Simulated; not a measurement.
**2H-WS2 on Hf(0001): work function and capacitance**

Wanted: Δφ, ε and EOT of 2H-WS2 on Hf(0001).

Method: plane-wave DFT, PBEsol, built-in PAW.

## (1) The structure

The cell holds 4 atoms: 4 Hf. Cell: a = 3.180 Å, b = 3.180 Å, c = 25.632 Å, α = 90.0°, β = 90.0°, γ = 120.0°. Vacuum lies along c.

## (2) The bare metal

The metal alone, strained to the film's lattice, gives the work function from which the change is counted. The dipole correction removes the false field that a one-sided slab makes across the periodic vacuum, so each face gets a flat vacuum level of its own.

input.yaml reads:

```yaml
crystal:
  lattice:
    - [3.18, 0.0, 0.0]
    - [-1.59, 2.753960784, 0.0]
    - [0.0, 0.0, 25.6317828233]
  atoms:
    - { symbol: Hf, position: [0.33333333, 0.66666667, 0.3511265706] }
    - { symbol: Hf, position: [0.0, 0.0, 0.4503755235] }
    - { symbol: Hf, position: [0.33333333, 0.66666667, 0.5496244765] }
    - { symbol: Hf, position: [0.0, 0.0, 0.6488734294] }
kpoints:
  mp_grid: { grid: [12, 12, 1] }
hamiltonian:
  xc: pbesol
scf:
  occupations: { method: fermi_dirac, width: 0.1 }
  convergence: { dr2_threshold: 1.0e-09 }
efield:
  axis: 3
  dipole_correction: true
  ramp_position: 0.97
  ramp_width: 0.06
relax:
  f_tol: 0.01
  max_steps: 90
  constraints: [{ sites: [0, 1] }]
output:
  write_potential: true
  write_density: true
  volumetric_format: npy
```

Launch:

```
dft run input.yaml --threads 8 --pin off --max-ram 12288MiB --backend cpu --events-out ev --progress --plain --runs-dir out
```

Numbers of over 12 decimals in the logs are rounded to 6 here.

What it wrote:

```text
Engine: dft, aarch64-unknown-linux-gnu
Pseudopotentials: kind: paw
Pseudopotential: Hf, paw, valence charge 26, recommended cutoff 420 eV (normal), Hf.paw
Functional definition: PBEsol
  exchange = pbesol_x
  correlation = pbesol_c
Crystal: 4 atoms, lattice volume = 224.473 Å³
Basis set: ecut = 420 eV, 4405 PW (Γ), exchange–correlation on 48×48×360 points (8 copies of the dense FFT grid, shifted against one another)
Bands: 63, of which v1, the nominal top of the filled ones, is band 52 counted from 1 (51 counted from 0)
Symmetry: 6 space group operations
k-points: 19 of 144 (time reversal used)
Non-local potential: Hf, projectors of the file, l = 0: 3, l = 1: 2, l = 2: 2, l = 3: 3
PAW form: soft (Blöchl's): semilocal exchange-correlation on the pseudo side does not see the compensation charge
PAW frozen core: Hf, regenerated for the run's functional, and the local potential with it (the file was generated under x = pbe(κ = 0.804, μ = 0.219515), c = pbe(β = 0.066725))
PAW one-centre angular grid: Hf, 590 points (default); XC on 64 Gauss nodes
Initial density: superposition of atomic densities (neutral atoms: chi_scale 0, normalization atom), corrected by the library's trained network
Initial wavefunctions: pseudopotential atomic-orbital guess
Functional: x = pbesol(κ = 0.804, μ = 0.123457), c = pbesol(β = 0.046)
SCF iter   1: F=—  HF=-62390.004742 eV  |F-HF|=—  |Δ(HF+E_count)|=         —  Δρ=7.60e-3  dr2=3.12e0  ethr=1.77e-3  p=0.000 e·Å  D=5.70e-15 V/Å  ΔV_dip=-0.00 eV  dr2_dipole=6.38e-7  V_vac-E_F(+/−)=4.62/4.62 eV  ⟨swp⟩=5.7  Hψ=3952  notcnv=0
efield: sawtooth ramp at fractional position 0.9700 (set: `efield.ramp_position`, or a place that a band, a saddle search or an elastic batch's reference lends), width 0.0600; the density the first Hamiltonian is built on has a dipole p = 0.000 e·Å; the dipole correction subtracts the counter field D = 5.70e-15 V/Å, which shifts the + side's vacuum level by -0.00 eV against the − side's; the planar-averaged density in the ramp window peaks in size at 2.6e-5 e/Å³
preconditioner: auto → LDOS  [metal: Δε(μ)=0.042 eV  Ē_g=17.036 eV  σ=0.100 eV  W_gap=0.10  n_scr=60 (ndim 8)  ℏωp=24.3 eV  f_vac=0.553  D(μ)=6.27/eV (n_scr^D=18)  β→1.0]
SCF iter   2: F=—  HF=-62389.926770 eV  |F-HF|=—  |Δ(HF+E_count)|=   7.80e-2  Δρ=2.46e-3  dr2=6.95e-2  ethr=1.77e-3  p=-0.000 e·Å  D=-4.91e-6 V/Å  ΔV_dip=0.00 eV  dr2_dipole=1.15e-6  V_vac-E_F(+/−)=4.43/4.43 eV  ⟨swp⟩=2.1  Hψ=1532  notcnv=0  defer=7
SCF iter   3: F=—  HF=-62389.922408 eV  |F-HF|=—  |Δ(HF+E_count)|=   4.36e-3  Δρ=1.59e-3  dr2=2.09e-2  ethr=6.68e-5  p=0.000 e·Å  D=4.30e-7 V/Å  ΔV_dip=-0.00 eV  dr2_dipole=3.36e-8  V_vac-E_F(+/−)=4.47/4.47 eV  ⟨swp⟩=2.0  Hψ=2304  notcnv=0  defer=7
SCF iter   4: F=—  HF=-62389.919504 eV  |F-HF|=—  |Δ(HF+E_count)|=   2.90e-3  Δρ=3.80e-4  dr2=2.09e-3  ethr=2.01e-5  p=0.000 e·Å  D=4.25e-7 V/Å  ΔV_dip=-0.00 eV  dr2_dipole=1.19e-9  V_vac-E_F(+/−)=4.46/4.46 eV  ⟨swp⟩=2.0  Hψ=2175  notcnv=0  defer=7
SCF iter   5: F=—  HF=-62389.919549 eV  |F-HF|=—  |Δ(HF+E_count)|=   4.54e-5  Δρ=1.60e-4  dr2=7.30e-5  ethr=2.01e-6  p=0.000 e·Å  D=3.31e-7 V/Å  ΔV_dip=-0.00 eV  dr2_dipole=3.18e-10  V_vac-E_F(+/−)=4.45/4.45 eV  ⟨swp⟩=2.5  Hψ=1994  notcnv=0  defer=7
SCF iter   6: F=—  HF=-62389.919597 eV  |F-HF|=—  |Δ(HF+E_count)|=   4.76e-5  Δρ=6.22e-5  dr2=1.05e-5  ethr=7.02e-8  p=0.000 e·Å  D=2.46e-7 V/Å  ΔV_dip=-0.00 eV  dr2_dipole=6.74e-11  V_vac-E_F(+/−)=4.45/4.45 eV  ⟨swp⟩=2.1  Hψ=2151  notcnv=0  defer=7
SCF iter   7: F=—  HF=-62389.919615 eV  |F-HF|=—  |Δ(HF+E_count)|=   1.83e-5  Δρ=2.28e-5  dr2=1.38e-6  ethr=1.01e-8  p=0.000 e·Å  D=1.31e-7 V/Å  ΔV_dip=-0.00 eV  dr2_dipole=5.34e-11  V_vac-E_F(+/−)=4.45/4.45 eV  ⟨swp⟩=2.2  Hψ=1988  notcnv=0  defer=7
SCF iter   8: F=—  HF=-62389.919490 eV  |F-HF|=—  |Δ(HF+E_count)|=   1.25e-4  Δρ=8.34e-6  dr2=3.35e-7  ethr=1.33e-9  p=0.000 e·Å  D=8.54e-8 V/Å  ΔV_dip=-0.00 eV  dr2_dipole=3.01e-12  V_vac-E_F(+/−)=4.45/4.45 eV  ⟨swp⟩=2.2  Hψ=2045  notcnv=0  defer=7
SCF iter   9: F=—  HF=-62389.919490 eV  |F-HF|=—  |Δ(HF+E_count)|=   6.02e-7  Δρ=3.38e-6  dr2=2.60e-8  ethr=3.22e-10  p=0.000 e·Å  D=5.22e-8 V/Å  ΔV_dip=-0.00 eV  dr2_dipole=6.60e-12  V_vac-E_F(+/−)=4.45/4.45 eV  ⟨swp⟩=2.1  Hψ=1914  notcnv=0  defer=7
SCF iter  10: F=—  HF=-62389.919490 eV  |F-HF|=—  |Δ(HF+E_count)|=   1.30e-7  Δρ=1.43e-6  dr2=4.53e-9  ethr=2.50e-11  p=0.000 e·Å  D=3.57e-8 V/Å  ΔV_dip=-0.00 eV  dr2_dipole=4.85e-14  V_vac-E_F(+/−)=4.45/4.45 eV  ⟨swp⟩=2.2  Hψ=2058  notcnv=0  defer=7
SCF iter  11: F=—  HF=-62389.919490 eV  |F-HF|=—  |Δ(HF+E_count)|=   3.39e-8  Δρ=4.84e-7  dr2=1.04e-9  ethr=1.00e-12  p=0.000 e·Å  D=1.96e-8 V/Å  ΔV_dip=-0.00 eV  dr2_dipole=2.01e-14  V_vac-E_F(+/−)=4.45/4.45 eV  ⟨swp⟩=8.7  Hψ=8296  notcnv=0
SCF iter  12: F=-62389.919490 eV  HF=-62389.919490 eV  |F-HF|=8.73e-11  |Δ(HF+E_count)|=   3.62e-9  Δρ=8.25e-8  dr2=4.99e-11  ethr=1.00e-12  p=0.000 e·Å  D=7.10e-9 V/Å  ΔV_dip=-0.00 eV  dr2_dipole=2.48e-15  V_vac-E_F(+/−)=4.45/4.45 eV  ⟨swp⟩=7.5  Hψ=7105  notcnv=0
SCF 1 converged in 12 iterations: F = -62389.919490 eV  dr2 = 4.99e-11
  greatest PAW one-centre occupation: 0.998 electrons in one spin orbital (limit 2), on the Hf atom at site 0 (counted from 0), in its partial waves of l = 3
relax step   1: F+E_penalty+E_count = -62389.91949048 eV  Δ(F+E_penalty+E_count) = +0.000e0 eV  max|allowed force component| = 7.870e-1 eV/Å  Δτ_max = 0.0000 Å  (12 SCF iters, accepted)
Initial density: handed on by an earlier stage of this run
Initial wavefunctions: those handed on with the density
iter 1 solved again at ethr=1.65e-3 eV; its pass at ethr=3.10e-3 eV (dr2=1.72e0 eV) is discarded
SCF iter   1: F=—  HF=-62390.112444 eV  |F-HF|=—  |Δ(HF+E_count)|=         —  Δρ=8.32e-3  dr2=1.77e0  ethr=1.65e-3  p=0.000 e·Å  D=7.04e-9 V/Å  ΔV_dip=-0.00 eV  dr2_dipole=2.26e-1  V_vac-E_F(+/−)=4.47/4.47 eV  ⟨swp⟩=1.0  Hψ=3949  notcnv=0  defer=4
efield: sawtooth ramp at fractional position 0.9700 (set: `efield.ramp_position`, or a place that a band, a saddle search or an elastic batch's reference lends), width 0.0600; the density the first Hamiltonian is built on has a dipole p = 0.000 e·Å; the dipole correction subtracts the counter field D = 7.04e-9 V/Å, which shifts the + side's vacuum level by -0.00 eV against the − side's; the planar-averaged density in the ramp window peaks in size at 1.2e-7 e/Å³
preconditioner: auto → LDOS  [metal: Δε(μ)=0.020 eV  Ē_g=17.074 eV  σ=0.100 eV  W_gap=0.05  n_scr=60 (ndim 8)  ℏωp=24.3 eV  f_vac=0.560  D(μ)=5.51/eV (n_scr^D=16)  β→1.0]
[...]
SCF iter   9: F=—  HF=-62390.009929 eV  |F-HF|=—  |Δ(HF+E_count)|=   7.01e-8  Δρ=2.17e-6  dr2=5.19e-8  ethr=2.68e-10  p=0.002 e·Å  D=1.89e-3 V/Å  ΔV_dip=-0.05 eV  dr2_dipole=5.04e-9  V_vac-E_F(+/−)=4.42/4.47 eV  ⟨swp⟩=2.0  Hψ=1748  notcnv=0  defer=9
SCF iter  10: F=—  HF=-62390.009929 eV  |F-HF|=—  |Δ(HF+E_count)|=   4.47e-9  Δρ=1.12e-6  dr2=9.06e-9  ethr=4.99e-11  p=0.002 e·Å  D=1.88e-3 V/Å  ΔV_dip=-0.05 eV  dr2_dipole=9.45e-12  V_vac-E_F(+/−)=4.42/4.47 eV  ⟨swp⟩=2.0  Hψ=1912  notcnv=0  defer=9
SCF iter  11: F=-62390.009929 eV  HF=-62390.009929 eV  |F-HF|=2.82e-9  |Δ(HF+E_count)|=   1.97e-9  Δρ=4.97e-7  dr2=6.83e-10  ethr=1.00e-12  p=0.002 e·Å  D=1.87e-3 V/Å  ΔV_dip=-0.05 eV  dr2_dipole=9.95e-11  V_vac-E_F(+/−)=4.42/4.47 eV  ⟨swp⟩=8.1  Hψ=9477  notcnv=0
SCF 3 converged in 11 iterations: F = -62390.009929 eV  dr2 = 6.83e-10
relax step   3: F+E_penalty+E_count = -62390.00992898 eV  Δ(F+E_penalty+E_count) = -2.551e-2 eV  max|allowed force component| = 1.417e-1 eV/Å  Δτ_max = 0.0740 Å  (11 SCF iters, accepted)
[...]
relax step   4: F+E_penalty+E_count = -62390.01124024 eV  Δ(F+E_penalty+E_count) = -1.311e-3 eV  max|allowed force component| = 1.570e-2 eV/Å  Δτ_max = 0.0176 Å  (11 SCF iters, accepted)
SCF iter   1: F=—  HF=-62390.011499 eV  |F-HF|=—  |Δ(HF+E_count)|=         —  Δρ=3.36e-4  dr2=5.04e-3  ethr=6.11e-5  p=0.003 e·Å  D=2.40e-3 V/Å  ΔV_dip=-0.06 eV  dr2_dipole=1.11e-3  V_vac-E_F(+/−)=4.41/4.47 eV  ⟨swp⟩=1.7  Hψ=1566  notcnv=0  defer=9
efield: sawtooth ramp at fractional position 0.9700 (set: `efield.ramp_position`, or a place that a band, a saddle search or an elastic batch's reference lends), width 0.0600; the density the first Hamiltonian is built on has a dipole p = 0.003 e·Å; the dipole correction subtracts the counter field D = 2.40e-3 V/Å, which shifts the + side's vacuum level by -0.06 eV against the − side's; the planar-averaged density in the ramp window peaks in size at 1.2e-7 e/Å³
preconditioner: auto → LDOS  [metal: Δε(μ)=0.009 eV  Ē_g=17.009 eV  σ=0.100 eV  W_gap=0.02  n_scr=60 (ndim 8)  ℏωp=24.3 eV  f_vac=0.557  D(μ)=6.11/eV (n_scr^D=18)  β→1.0]
SCF iter   2: F=—  HF=-62390.011368 eV  |F-HF|=—  |Δ(HF+E_count)|=   1.31e-4  Δρ=1.03e-4  dr2=7.18e-5  ethr=4.85e-6  p=0.003 e·Å  D=2.52e-3 V/Å  ΔV_dip=-0.06 eV  dr2_dipole=1.62e-7  V_vac-E_F(+/−)=4.40/4.47 eV  ⟨swp⟩=1.0  Hψ=1387  notcnv=0  defer=9
SCF iter   3: F=—  HF=-62390.011386 eV  |F-HF|=—  |Δ(HF+E_count)|=   1.74e-5  Δρ=5.43e-5  dr2=1.64e-5  ethr=6.90e-8  p=0.003 e·Å  D=2.43e-3 V/Å  ΔV_dip=-0.06 eV  dr2_dipole=1.60e-6  V_vac-E_F(+/−)=4.41/4.47 eV  ⟨swp⟩=2.0  Hψ=2036  notcnv=0  defer=9
SCF iter   4: F=—  HF=-62390.011382 eV  |F-HF|=—  |Δ(HF+E_count)|=   3.39e-6  Δρ=1.71e-5  dr2=4.45e-6  ethr=1.57e-8  p=0.003 e·Å  D=2.42e-3 V/Å  ΔV_dip=-0.06 eV  dr2_dipole=7.93e-7  V_vac-E_F(+/−)=4.41/4.47 eV  ⟨swp⟩=2.0  Hψ=2023  notcnv=0  defer=9
SCF iter   5: F=—  HF=-62390.011257 eV  |F-HF|=—  |Δ(HF+E_count)|=   1.25e-4  Δρ=5.05e-6  dr2=1.23e-7  ethr=4.28e-9  p=0.003 e·Å  D=2.40e-3 V/Å  ΔV_dip=-0.06 eV  dr2_dipole=5.85e-10  V_vac-E_F(+/−)=4.41/4.47 eV  ⟨swp⟩=2.1  Hψ=1689  notcnv=0  defer=9
SCF iter   6: F=—  HF=-62390.011257 eV  |F-HF|=—  |Δ(HF+E_count)|=   5.36e-8  Δρ=2.06e-6  dr2=3.50e-8  ethr=1.18e-10  p=0.003 e·Å  D=2.38e-3 V/Å  ΔV_dip=-0.06 eV  dr2_dipole=7.56e-12  V_vac-E_F(+/−)=4.41/4.47 eV  ⟨swp⟩=2.3  Hψ=2053  notcnv=0  defer=9
SCF iter   7: F=—  HF=-62390.011257 eV  |F-HF|=—  |Δ(HF+E_count)|=   1.09e-8  Δρ=9.66e-7  dr2=6.60e-9  ethr=3.36e-11  p=0.003 e·Å  D=2.37e-3 V/Å  ΔV_dip=-0.06 eV  dr2_dipole=2.07e-10  V_vac-E_F(+/−)=4.41/4.47 eV  ⟨swp⟩=2.0  Hψ=1739  notcnv=0  defer=9
SCF iter   8: F=—  HF=-62390.011257 eV  |F-HF|=—  |Δ(HF+E_count)|=   7.17e-9  Δρ=4.23e-7  dr2=1.25e-9  ethr=6.35e-12  p=0.003 e·Å  D=2.36e-3 V/Å  ΔV_dip=-0.06 eV  dr2_dipole=1.46e-10  V_vac-E_F(+/−)=4.41/4.47 eV  ⟨swp⟩=2.1  Hψ=1627  notcnv=0  defer=9
SCF iter   9: F=-62390.011257 eV  HF=-62390.011257 eV  |F-HF|=6.91e-10  |Δ(HF+E_count)|=  3.35e-10  Δρ=1.99e-7  dr2=2.28e-10  ethr=1.00e-12  p=0.003 e·Å  D=2.36e-3 V/Å  ΔV_dip=-0.06 eV  dr2_dipole=4.89e-11  V_vac-E_F(+/−)=4.41/4.47 eV  ⟨swp⟩=9.1  Hψ=8414  notcnv=0
SCF 5 converged in 9 iterations: F = -62390.011257 eV  dr2 = 2.28e-10
relax step   5: F+E_penalty+E_count = -62390.01125685 eV  Δ(F+E_penalty+E_count) = -1.661e-5 eV  max|allowed force component| = 3.419e-3 eV/Å  Δτ_max = 0.0055 Å  (9 SCF iters, accepted)
NSCF: frozen V_eff on 19 k-points
the band table was solved once a step of the walk had ended and its energy, with any forces and stress, was formed, with the checks that follow a solve (5247 applications of the Hamiltonian). They found nothing against the state; the energy, forces and stress were not computed again (output.eigenvalues in the input reference)
WARN: The output density's exchange-correlation potential varies sharply where the density is thin. Do not read a vacuum level from v_tot or v_xc, or from such a field of the output density. On a cell that repeats whose density bears no net charge and no dipole along the vacuum's axis use v_es (v_loc + v_h of the components); under efield.dipole_correction with no amplitude use v_es + v_field, which holds any externa [...]
SCF converged after 9 iterations
Free energy (F): -62390.011257 eV
Harris-Foulkes:  -62390.011257 eV  (|F-HF|=6.91e-10)
Internal energy: -62389.817340 eV  (E = F + TS)
E sigma→0 (E₀):  -62389.914299 eV
Entropy (-TS):   -0.193916 eV (-48.479 meV/atom)
Fermi energy:    5.292174 eV
Dipole field:    D = 0.002364 V/Å  (p = 0.002932 e·Å, saw-weighted, corrected)
Work function:   Φ+ = 4.4082 eV   Φ− = 4.4688 eV
Levels:          The Fermi level and band energies are counted from a zero that moves with the ramp; work functions are not
--- Per-component energies (eV) ---
  E_band       = -1371.057112
  E_kinetic    = 1696.483519
  E_local      = -203604.852996  (includes V_loc(G=0)·N_el)
  E_nonlocal   = -4954.954508
  E_hartree    = 100438.725842
  E_xc         = -1188.723214
  E_vxc        = -1060.733235  (∫ρ·V_xc dr)
  E_paw        = -27229.166673  (= ΣΔE_a)
  E_vpaw       = 5675.536394  (= ΣTr[D̂ρ^β])
  E_aug_tail   = -0.000005  (compensation charges beyond the density's cutoff)
  E_efield     = 0.000003  (sawtooth field / dipole correction)
  E_vefield    = 0.008574  (∫n·V_field dr)
  E_ewald      = 72447.666327
  E_core_change = 5.004366  (= ΣΔE_core)
  E_smearing   = -0.193916  (= −TS)
  E_closure    = 0.000000  (closes the sum)
  Σ components = -62390.011257   (vs F -62390.011257, Δ=0.00e0)
--- Forces (eV/Å), atoms counted from 1 ---
  atom   1  Hf     0.00000000    -0.00000000     0.85965507
  atom   2  Hf    -0.00000000     0.00000000    -0.86575886
  atom   3  Hf    -0.00000000    -0.00000000     0.00267894
  atom   4  Hf     0.00000000     0.00000000     0.00341942
  max |Σ_I F_I| component: 5.43e-6 eV/Å
--- Band table (eV; the first three rows and the last of 19) ---
  k-point 0: bands = [... 48 lower, 5.0626, 5.3116, 5.7820, 6.0248, 6.3242, 6.3242, 6.4377, 6.4377, ... 7 higher]
  k-point 1: bands = [... 48 lower, 4.9765, 5.2584, 5.6202, 5.8332, 6.1695, 6.2091, 6.4858, 6.5390, ... 7 higher]
  k-point 2: bands = [... 48 lower, 4.6567, 4.9564, 5.1597, 5.5312, 5.6905, 5.9397, 6.3643, 6.6691, ... 7 higher]
  k-point 18: bands = [... 48 lower, 3.9733, 4.1695, 4.2821, 5.2690, 5.3096, 5.4612, 5.5012, 5.7054, ... 7 higher]
--- Relaxed structure (5 steps of the walk, 5 accepted, 0 SCFs on fresh bases) ---
  F+E_penalty+E_count = -62390.01125685 eV   max|allowed force component| = 3.419e-3 eV/Å
  atoms:
    - { symbol: Hf, position: [0.333333, 0.666667, 0.351127] }
    - { symbol: Hf, position: [-1.850371700815422e-17, 2.7755575615628914e-17, 0.450376] }
    - { symbol: Hf, position: [0.333333, 0.666667, 0.550874] }
    - { symbol: Hf, position: [-2.8477458325140974e-17, 2.7755575615628907e-17, 0.642186] }
```

Wall time 16 s (8 threads of Arm Neoverse V2, shared host); peak memory 0.95 GiB.

Relaxation path:

| step | energy less that of the first step (eV) | largest force component (eV/Å) |
| --- | --- | --- |
| 1 | 0.0000 | 0.7870 |
| 2 | -0.0649 | 0.7001 |
| 3 | -0.0904 | 0.1417 |
| 4 | -0.0917 | 0.0157 |
| 5 | -0.0918 | 0.0034 |

The run keeps the 6 symmetry operations that it works with, so distortions that break them were not tested.

The atoms that moved most (Å):

| atom | dx | dy | dz | length |
| --- | --- | --- | --- | --- |
| Hf4 | 0.000 | 0.000 | -0.171 | 0.171 |
| Hf3 | 0.000 | 0.000 | 0.032 | 0.032 |

Final coordinates:

```xyz
4
Lattice="3.1800 0.0000 0.0000 -1.5900 2.7540 0.0000 0.0000 0.0000 25.6318" Properties=species:S:1:pos:R:3
Hf    0.0000    1.8360    9.0000
Hf    0.0000    0.0000   11.5439
Hf    0.0000    1.8360   14.1199
Hf    0.0000    0.0000   16.4604
```

Numbers from this step:

```
energy at zero smearing        : -62389.9143 eV
work function, upper face      : 4.408 eV
work function, lower face      : 4.469 eV
dipole along the normal        : 0.002932 e·Å
step between the vacuum levels : -0.06059 eV
```

Running mean over 2.544 and then 6.476 Å of the planar mean; the ramp of the sawtooth is left out. Table of electron's electrostatic potential energy less the Fermi level by z:

| z (Å) | electron's electrostatic potential energy less the Fermi level (eV) |
| --- | --- |
| 3.0 | 4.43 |
| 3.5 | 4.38 |
| 4.0 | 4.22 |
| 4.5 | 3.84 |
| 5.0 | 3.19 |
| 5.5 | 2.35 |
| 6.0 | 1.43 |
| 6.5 | 0.521 |
| 7.0 | -0.385 |
| 7.5 | -1.29 |
| 8.0 | -2.19 |
| 8.5 | -3.09 |
| 9.0 | -3.98 |
| 9.5 | -4.85 |
| 10.0 | -5.68 |
| 10.5 | -6.41 |
| 11.0 | -6.92 |
| 11.5 | -7.20 |
| 12.0 | -7.34 |
| 12.5 | -7.42 |
| 13.0 | -7.47 |
| 13.5 | -7.49 |
| 14.0 | -7.43 |
| 14.5 | -7.17 |
| 15.0 | -6.64 |
| 15.5 | -5.90 |
| 16.0 | -5.07 |
| 16.5 | -4.20 |
| 17.0 | -3.32 |
| 17.5 | -2.41 |
| 18.0 | -1.48 |
| 18.5 | -0.492 |
| 19.0 | 0.498 |
| 19.5 | 1.46 |
| 20.0 | 2.37 |
| 20.5 | 3.20 |
| 21.0 | 3.82 |
| 21.5 | 4.18 |
| 22.0 | 4.33 |
| 22.5 | 4.39 |

The relaxation took 5 steps and lowered the energy by 0.092 eV; the largest force on the free atoms ends at 0.0034 eV/Å.

The work function of the upper face is 4.41 eV.

(Part 1 of 5 ends here.)

[Logs are printed without paths, hosts, clocks, repeated set-up lines and the standing remarks that a program may print on its own settings, such as how far it seeks lower states.]

[Hosts, paths, dates, database ids (printed as entryN), source tags and the programs' standing remarks are cut or masked in the printed files.]

[Maps of the electrostatic potential energy from the program leave out the sawtooth potential of an applied field or a dipole correction, so their vacuum need not be flat; planar profiles and work functions include it.]
